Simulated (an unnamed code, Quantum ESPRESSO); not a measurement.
# Charging 2H-TaS2, 1 layer, part 3 of 5

Aim: potential against charge for 2H-TaS2, 1 layer facing a metal electrode, and the capacitance that follows.

Quantum ESPRESSO 7.5; plane-wave DFT, LDA, GBRV ultrasoft pseudopotentials; geometry by the unnamed code with PAW datasets.

So far. Step 3 (Ground state: charge -0.029 e): Gauss's law asks for a slope of 180.95 q/A = -0.543 eV/Å in the gap; the run gives -0.541. Step 4 (Self-consistent run: charge -0.0145 e): The electrode's potential over the Fermi level goes from 2.829 to 4.503 eV, the far face's from 6.169 to 6.174 eV.

## (5) Self-consistent run

File q2.in:

```
&control
  prefix = 'q2'
  outdir = './out'
  pseudo_dir = './pseudo'
  calculation = 'scf'
  tprnfor = .true.
/
&system
  ibrav = 0
  nat = 3
  ntyp = 2
  ecutwfc = 40
  ecutrho = 200
  occupations = 'smearing'
  smearing = 'fd'
  degauss = 0.004
  assume_isolated = 'esm'
  esm_bc = 'bc3'
  tot_charge = 0.0
/
&electrons
  conv_thr = 1e-08
  mixing_beta = 0.4
  electron_maxstep = 120
  mixing_mode = 'local-TF'
  startingpot = 'file'
/
ATOMIC_SPECIES
  S   32.0600  s_lda_v1.4.uspp.F.UPF
  Ta  180.9479  ta_lda_v1.uspp.F.UPF
CELL_PARAMETERS angstrom
  3.34078257692083 0.00000000000000 0.00000000000000
  -1.67039128846042 2.89320258013388 0.00000000000000
  0.00000000000000 0.00000000000000 19.48796024440000
ATOMIC_POSITIONS crystal
  S   0.333333333333 0.666666666667 -0.028899944755
  Ta  -0.000000000000 -0.000000000000 0.051313723209
  S   0.333333333333 0.666666666667 0.131527411915
K_POINTS automatic
  30 30 1 0 0 0
```

Launch:

```sh
> cp -r out/q1.save out/q2.save
> OMP_NUM_THREADS=1 mpirun -n 4 pw.x -nk 4 -in q2.in > q2.out
```

Log:

```text
[banner, memory and clock lines left out]
Program PWSCF v.7.5 starts
[...]
Message from routine setup:
[...]
number of electrons       =        25.00
     number of Kohn-Sham states=           17
     kinetic-energy cutoff     =      40.0000  Ry
     charge density cutoff     =     200.0000  Ry
[...]
number of k points=    91  Fermi-Dirac smearing, width (Ry)=  0.0040
[...]
Dense  grid:    60759 G-vectors     FFT dimensions: (  30,  30, 180)
[...]
The initial density is read from file :
[...]
negative rho (up, down):  9.470E-02 0.000E+00
     Starting wfcs are   21 randomized atomic wfcs
[...]
negative rho (up, down):  9.473E-02 0.000E+00
[...]
estimated scf accuracy    <       0.01543420 Ry
[...]
negative rho (up, down):  9.489E-02 0.000E+00
[...]
estimated scf accuracy    <       0.00804338 Ry
[...]
negative rho (up, down):  9.467E-02 0.000E+00
[...]
estimated scf accuracy    <       0.00042748 Ry
[...]
negative rho (up, down):  9.452E-02 0.000E+00
[...]
estimated scf accuracy    <       0.00067925 Ry
[...]
negative rho (up, down):  9.445E-02 0.000E+00
[...]
estimated scf accuracy    <       0.00025078 Ry
[...]
negative rho (up, down):  9.445E-02 0.000E+00
[...]
estimated scf accuracy    <       0.00002895 Ry
[...]
negative rho (up, down):  9.444E-02 0.000E+00
[...]
estimated scf accuracy    <       0.00006685 Ry
[...]
negative rho (up, down):  9.451E-02 0.000E+00
[...]
estimated scf accuracy    <       0.00006691 Ry
[...]
negative rho (up, down):  9.461E-02 0.000E+00
[...]
estimated scf accuracy    <       0.00003967 Ry
[...]
negative rho (up, down):  9.465E-02 0.000E+00
[...]
estimated scf accuracy    <       0.00001072 Ry
[...]
negative rho (up, down):  9.467E-02 0.000E+00
[...]
estimated scf accuracy    <       0.00000220 Ry
[...]
negative rho (up, down):  9.464E-02 0.000E+00
[...]
estimated scf accuracy    <       0.00000630 Ry
[...]
negative rho (up, down):  9.471E-02 0.000E+00
[...]
estimated scf accuracy    <       0.00000262 Ry
[...]
negative rho (up, down):  9.474E-02 0.000E+00
[...]
estimated scf accuracy    <       0.00000391 Ry
[...]
negative rho (up, down):  9.475E-02 0.000E+00
[...]
estimated scf accuracy    <       0.00000724 Ry
[...]
negative rho (up, down):  9.476E-02 0.000E+00
[...]
estimated scf accuracy    <       0.00001905 Ry
[...]
negative rho (up, down):  9.476E-02 0.000E+00
[...]
estimated scf accuracy    <       0.00001976 Ry
[...]
negative rho (up, down):  9.477E-02 0.000E+00
[...]
estimated scf accuracy    <       0.00002001 Ry
[...]
negative rho (up, down):  9.474E-02 0.000E+00
[...]
estimated scf accuracy    <       0.00002117 Ry
[...]
negative rho (up, down):  9.476E-02 0.000E+00
[...]
estimated scf accuracy    <       0.00000101 Ry
[...]
negative rho (up, down):  9.476E-02 0.000E+00
[...]
estimated scf accuracy    <       0.00000051 Ry
[...]
negative rho (up, down):  9.475E-02 0.000E+00
[...]
estimated scf accuracy    <       0.00000032 Ry
[...]
negative rho (up, down):  9.477E-02 0.000E+00
[...]
estimated scf accuracy    <       0.00000010 Ry
[...]
negative rho (up, down):  9.478E-02 0.000E+00
[...]
estimated scf accuracy    <       0.00000005 Ry
[...]
negative rho (up, down):  9.477E-02 0.000E+00
[...]
estimated scf accuracy    <       0.00000005 Ry
[...]
negative rho (up, down):  9.477E-02 0.000E+00
[...]
estimated scf accuracy    <       0.00000004 Ry
[...]
negative rho (up, down):  9.477E-02 0.000E+00
[...]
estimated scf accuracy    <       0.00000003 Ry
[...]
negative rho (up, down):  9.477E-02 0.000E+00
[...]
estimated scf accuracy    <       0.00000002 Ry
[...]
negative rho (up, down):  9.477E-02 0.000E+00
[...]
estimated scf accuracy    <       0.00000002 Ry
[...]
negative rho (up, down):  9.477E-02 0.000E+00
[...]
the Fermi energy is    -6.1857 ev
!    total energy              =    -190.33256966 Ry
     estimated scf accuracy    <          3.9E-09 Ry
     smearing contrib. (-TS)   =      -0.00170293 Ry
     internal energy E=F+TS    =    -190.33086673 Ry
[...]
one-electron contribution =   -6951.85832964 Ry
     hartree contribution      =    3471.04674302 Ry
     xc contribution           =     -58.82894238 Ry
     ewald contribution        =    3349.30966227 Ry
     convergence has been achieved in  30 iterations
     negative rho (up, down):  9.477E-02 0.000E+00
[...]
Total force =     0.033517     Total SCF correction =     0.000113
[...]
```

Hardware: 4 MPI ranks of Arm Neoverse V2, shared host.

Numbers from this step:

```
Fermi energy                                                   : -6.186 eV
vacuum line at the lower end of the cell, over the Fermi level : 6.186 eV
slope of the potential above                                   : 2.95e-6 eV/Å
vacuum line at the upper end of the cell, over the Fermi level : 6.186 eV
```

The run needed 30 iterations to bring the estimated error under 1e-08 Ry.

The electrode's potential over the Fermi level goes from 4.503 to 6.186 eV, the far face's from 6.174 to 6.186 eV.

## (6) Ground state: charge 0.0145 e

q3.in is the input of step 5 with these lines changed:

```diff
@@ -1,3 +1,3 @@
 &control
-  prefix = 'q2'
+  prefix = 'q3'
   outdir = './out'
@@ -18,3 +18,3 @@
   esm_bc = 'bc3'
-  tot_charge = 0.0
+  tot_charge = 0.0145
 /
```

Launch:

```sh
> cp -r out/q2.save out/q3.save
> OMP_NUM_THREADS=1 mpirun -n 4 pw.x -nk 4 -in q3.in > q3.out
```

Log:

```text
[banner, memory and clock lines left out]
Program PWSCF v.7.5 starts
[...]
Message from routine setup:
[...]
number of electrons       =        24.99
     number of Kohn-Sham states=           16
     kinetic-energy cutoff     =      40.0000  Ry
     charge density cutoff     =     200.0000  Ry
[...]
number of k points=    91  Fermi-Dirac smearing, width (Ry)=  0.0040
[...]
Dense  grid:    60759 G-vectors     FFT dimensions: (  30,  30, 180)
[...]
The initial density is read from file :
[...]
negative rho (up, down):  9.471E-02 0.000E+00
     Starting wfcs are   21 randomized atomic wfcs
[...]
negative rho (up, down):  9.473E-02 0.000E+00
[...]
estimated scf accuracy    <       0.01512531 Ry
[...]
negative rho (up, down):  9.498E-02 0.000E+00
[...]
estimated scf accuracy    <       0.00875371 Ry
[...]
negative rho (up, down):  9.465E-02 0.000E+00
[...]
estimated scf accuracy    <       0.00043742 Ry
[...]
negative rho (up, down):  9.448E-02 0.000E+00
[...]
estimated scf accuracy    <       0.00276318 Ry
[...]
negative rho (up, down):  9.452E-02 0.000E+00
[...]
estimated scf accuracy    <       0.00026114 Ry
[...]
negative rho (up, down):  9.448E-02 0.000E+00
[...]
estimated scf accuracy    <       0.00001613 Ry
[...]
negative rho (up, down):  9.450E-02 0.000E+00
[...]
estimated scf accuracy    <       0.00016597 Ry
[...]
negative rho (up, down):  9.457E-02 0.000E+00
[...]
estimated scf accuracy    <       0.00043778 Ry
[...]
negative rho (up, down):  9.461E-02 0.000E+00
[...]
estimated scf accuracy    <       0.00012559 Ry
[...]
negative rho (up, down):  9.470E-02 0.000E+00
[...]
estimated scf accuracy    <       0.00009441 Ry
[...]
negative rho (up, down):  9.470E-02 0.000E+00
[...]
estimated scf accuracy    <       0.00000491 Ry
[...]
negative rho (up, down):  9.473E-02 0.000E+00
[...]
estimated scf accuracy    <       0.00000282 Ry
[...]
negative rho (up, down):  9.475E-02 0.000E+00
[...]
estimated scf accuracy    <       0.00000568 Ry
[...]
negative rho (up, down):  9.476E-02 0.000E+00
[...]
estimated scf accuracy    <       0.00002203 Ry
[...]
negative rho (up, down):  9.476E-02 0.000E+00
[...]
estimated scf accuracy    <       0.00002702 Ry
[...]
negative rho (up, down):  9.478E-02 0.000E+00
[...]
estimated scf accuracy    <       0.00002418 Ry
[...]
negative rho (up, down):  9.480E-02 0.000E+00
[...]
estimated scf accuracy    <       0.00001630 Ry
[...]
negative rho (up, down):  9.475E-02 0.000E+00
[...]
estimated scf accuracy    <       0.00002367 Ry
[...]
negative rho (up, down):  9.472E-02 0.000E+00
[...]
estimated scf accuracy    <       0.00000411 Ry
[...]
negative rho (up, down):  9.472E-02 0.000E+00
[...]
estimated scf accuracy    <       0.00000151 Ry
[...]
negative rho (up, down):  9.476E-02 0.000E+00
[...]
estimated scf accuracy    <       0.00000050 Ry
[...]
negative rho (up, down):  9.478E-02 0.000E+00
[...]
estimated scf accuracy    <       0.00000034 Ry
[...]
negative rho (up, down):  9.477E-02 0.000E+00
[...]
estimated scf accuracy    <       0.00000005 Ry
[...]
negative rho (up, down):  9.477E-02 0.000E+00
[...]
estimated scf accuracy    <       0.00000006 Ry
[...]
negative rho (up, down):  9.477E-02 0.000E+00
[...]
estimated scf accuracy    <       0.00000002 Ry
[...]
negative rho (up, down):  9.477E-02 0.000E+00
[...]
estimated scf accuracy    <       0.00000001 Ry
[...]
negative rho (up, down):  9.477E-02 0.000E+00
[...]
estimated scf accuracy    <       0.00000001 Ry
[...]
negative rho (up, down):  9.477E-02 0.000E+00
[...]
estimated scf accuracy    <       0.00000002 Ry
[...]
negative rho (up, down):  9.478E-02 0.000E+00
[...]
the Fermi energy is    -7.8768 ev
!    total energy              =    -190.32507640 Ry
     estimated scf accuracy    <          1.2E-09 Ry
     smearing contrib. (-TS)   =      -0.00172833 Ry
     internal energy E=F+TS    =    -190.32334807 Ry
[...]
one-electron contribution =   -6948.76682837 Ry
     hartree contribution      =    3467.95394727 Ry
     xc contribution           =     -58.82012924 Ry
     ewald contribution        =    3349.30966227 Ry
     convergence has been achieved in  29 iterations
     negative rho (up, down):  9.478E-02 0.000E+00
[...]
Total force =     0.033126     Total SCF correction =     0.000153
[...]
```

This step gave:

| Quantity | Value |
| --- | --- |
| Fermi energy | -7.877 eV |
| vacuum line at the lower end of the cell, over the Fermi level | 6.195 eV |
| slope of the potential above | 0.2705 eV/Å |
| vacuum line at the upper end of the cell, over the Fermi level | 7.876 eV |

The electrode's potential over the Fermi level goes from 6.186 to 7.876 eV, the far face's from 6.186 to 6.195 eV.

## (7) Ground state: charge 0.029 e

q4.in is the input of step 6 with these lines changed:

```diff
@@ -1,3 +1,3 @@
 &control
-  prefix = 'q3'
+  prefix = 'q4'
   outdir = './out'
@@ -18,3 +18,3 @@
   esm_bc = 'bc3'
-  tot_charge = 0.0145
+  tot_charge = 0.029
 /
```

Launch:

```sh
> cp -r out/q3.save out/q4.save
> OMP_NUM_THREADS=1 mpirun -n 4 pw.x -nk 4 -in q4.in > q4.out
```

Log:

```text
[banner, memory and clock lines left out]
Program PWSCF v.7.5 starts
[...]
Message from routine setup:
[...]
number of electrons       =        24.97
     number of Kohn-Sham states=           16
     kinetic-energy cutoff     =      40.0000  Ry
     charge density cutoff     =     200.0000  Ry
[...]
number of k points=    91  Fermi-Dirac smearing, width (Ry)=  0.0040
[...]
Dense  grid:    60759 G-vectors     FFT dimensions: (  30,  30, 180)
[...]
The initial density is read from file :
[...]
negative rho (up, down):  9.472E-02 0.000E+00
     Starting wfcs are   21 randomized atomic wfcs
[...]
negative rho (up, down):  9.474E-02 0.000E+00
[...]
estimated scf accuracy    <       0.01530965 Ry
[...]
negative rho (up, down):  9.497E-02 0.000E+00
[...]
estimated scf accuracy    <       0.00874924 Ry
[...]
negative rho (up, down):  9.469E-02 0.000E+00
[...]
estimated scf accuracy    <       0.00044440 Ry
[...]
negative rho (up, down):  9.449E-02 0.000E+00
[...]
estimated scf accuracy    <       0.00274416 Ry
[...]
negative rho (up, down):  9.452E-02 0.000E+00
[...]
estimated scf accuracy    <       0.00039984 Ry
[...]
negative rho (up, down):  9.448E-02 0.000E+00
[...]
estimated scf accuracy    <       0.00003391 Ry
[...]
negative rho (up, down):  9.449E-02 0.000E+00
[...]
estimated scf accuracy    <       0.00015273 Ry
[...]
negative rho (up, down):  9.455E-02 0.000E+00
[...]
estimated scf accuracy    <       0.00023624 Ry
[...]
negative rho (up, down):  9.463E-02 0.000E+00
[...]
estimated scf accuracy    <       0.00008497 Ry
[...]
negative rho (up, down):  9.466E-02 0.000E+00
[...]
estimated scf accuracy    <       0.00004140 Ry
[...]
negative rho (up, down):  9.469E-02 0.000E+00
[...]
estimated scf accuracy    <       0.00002466 Ry
[...]
negative rho (up, down):  9.473E-02 0.000E+00
[...]
estimated scf accuracy    <       0.00003780 Ry
[...]
negative rho (up, down):  9.476E-02 0.000E+00
[...]
estimated scf accuracy    <       0.00002094 Ry
[...]
negative rho (up, down):  9.476E-02 0.000E+00
[...]
estimated scf accuracy    <       0.00001940 Ry
[...]
negative rho (up, down):  9.476E-02 0.000E+00
[...]
estimated scf accuracy    <       0.00001017 Ry
[...]
negative rho (up, down):  9.477E-02 0.000E+00
[...]
estimated scf accuracy    <       0.00001455 Ry
[...]
negative rho (up, down):  9.476E-02 0.000E+00
[...]
estimated scf accuracy    <       0.00000661 Ry
[...]
negative rho (up, down):  9.476E-02 0.000E+00
[...]
estimated scf accuracy    <       0.00000110 Ry
[...]
negative rho (up, down):  9.476E-02 0.000E+00
[...]
estimated scf accuracy    <       0.00000247 Ry
[...]
negative rho (up, down):  9.477E-02 0.000E+00
[...]
estimated scf accuracy    <       0.00000233 Ry
[...]
negative rho (up, down):  9.477E-02 0.000E+00
[...]
estimated scf accuracy    <       0.00000320 Ry
[...]
negative rho (up, down):  9.477E-02 0.000E+00
[...]
estimated scf accuracy    <       0.00000335 Ry
[...]
negative rho (up, down):  9.477E-02 0.000E+00
[...]
estimated scf accuracy    <       0.00000332 Ry
[...]
negative rho (up, down):  9.477E-02 0.000E+00
[...]
estimated scf accuracy    <       0.00000312 Ry
[...]
negative rho (up, down):  9.477E-02 0.000E+00
[...]
estimated scf accuracy    <       0.00000318 Ry
[...]
negative rho (up, down):  9.478E-02 0.000E+00
[...]
estimated scf accuracy    <       0.00000148 Ry
[...]
negative rho (up, down):  9.477E-02 0.000E+00
[...]
estimated scf accuracy    <       0.00000022 Ry
[...]
negative rho (up, down):  9.478E-02 0.000E+00
[...]
estimated scf accuracy    <       0.00000021 Ry
[...]
negative rho (up, down):  9.478E-02 0.000E+00
[...]
estimated scf accuracy    <       0.00000012 Ry
[...]
negative rho (up, down):  9.478E-02 0.000E+00
[...]
estimated scf accuracy    <       0.00000014 Ry
[...]
negative rho (up, down):  9.478E-02 0.000E+00
[...]
estimated scf accuracy    <       0.00000006 Ry
[...]
negative rho (up, down):  9.478E-02 0.000E+00
[...]
estimated scf accuracy    <       0.00000007 Ry
[...]
negative rho (up, down):  9.478E-02 0.000E+00
[...]
estimated scf accuracy    <       0.00000006 Ry
[...]
negative rho (up, down):  9.478E-02 0.000E+00
[...]
estimated scf accuracy    <       0.00000006 Ry
[...]
negative rho (up, down):  9.478E-02 0.000E+00
[...]
estimated scf accuracy    <       0.00000004 Ry
[...]
negative rho (up, down):  9.479E-02 0.000E+00
[...]
estimated scf accuracy    <       0.00000006 Ry
[...]
negative rho (up, down):  9.478E-02 0.000E+00
[...]
the Fermi energy is    -9.5731 ev
!    total energy              =    -190.31577786 Ry
     estimated scf accuracy    <          5.8E-09 Ry
     smearing contrib. (-TS)   =      -0.00175369 Ry
     internal energy E=F+TS    =    -190.31402417 Ry
[...]
one-electron contribution =   -6945.66215990 Ry
     hartree contribution      =    3464.84961319 Ry
     xc contribution           =     -58.81113972 Ry
     ewald contribution        =    3349.30966227 Ry
     convergence has been achieved in  37 iterations
     negative rho (up, down):  9.478E-02 0.000E+00
[...]
Total force =     0.032618     Total SCF correction =     0.000102
[...]
```

Hardware: 4 MPI ranks.

Read from the output:

- Fermi energy: -9.573 eV
- vacuum line at the lower end of the cell, over the Fermi level: 6.203 eV
- slope of the potential above: 0.5410 eV/Å
- vacuum line at the upper end of the cell, over the Fermi level: 9.572 eV

The electrode's potential over the Fermi level goes from 7.876 to 9.572 eV, the far face's from 6.195 to 6.203 eV.

[end of part 3 of 5]

[Logs are printed without paths, hosts, clocks, repeated set-up lines and the standing remarks that a program may print on its own settings, such as how far it seeks lower states.]

[Hosts, paths, dates, database ids (printed as entryN), source tags and the programs' standing remarks are cut or masked in the printed files.]

[Maps of the electrostatic potential energy from the unnamed code leave out the sawtooth potential of an applied field or a dipole correction, so their vacuum need not be flat; planar profiles and work functions include it.]
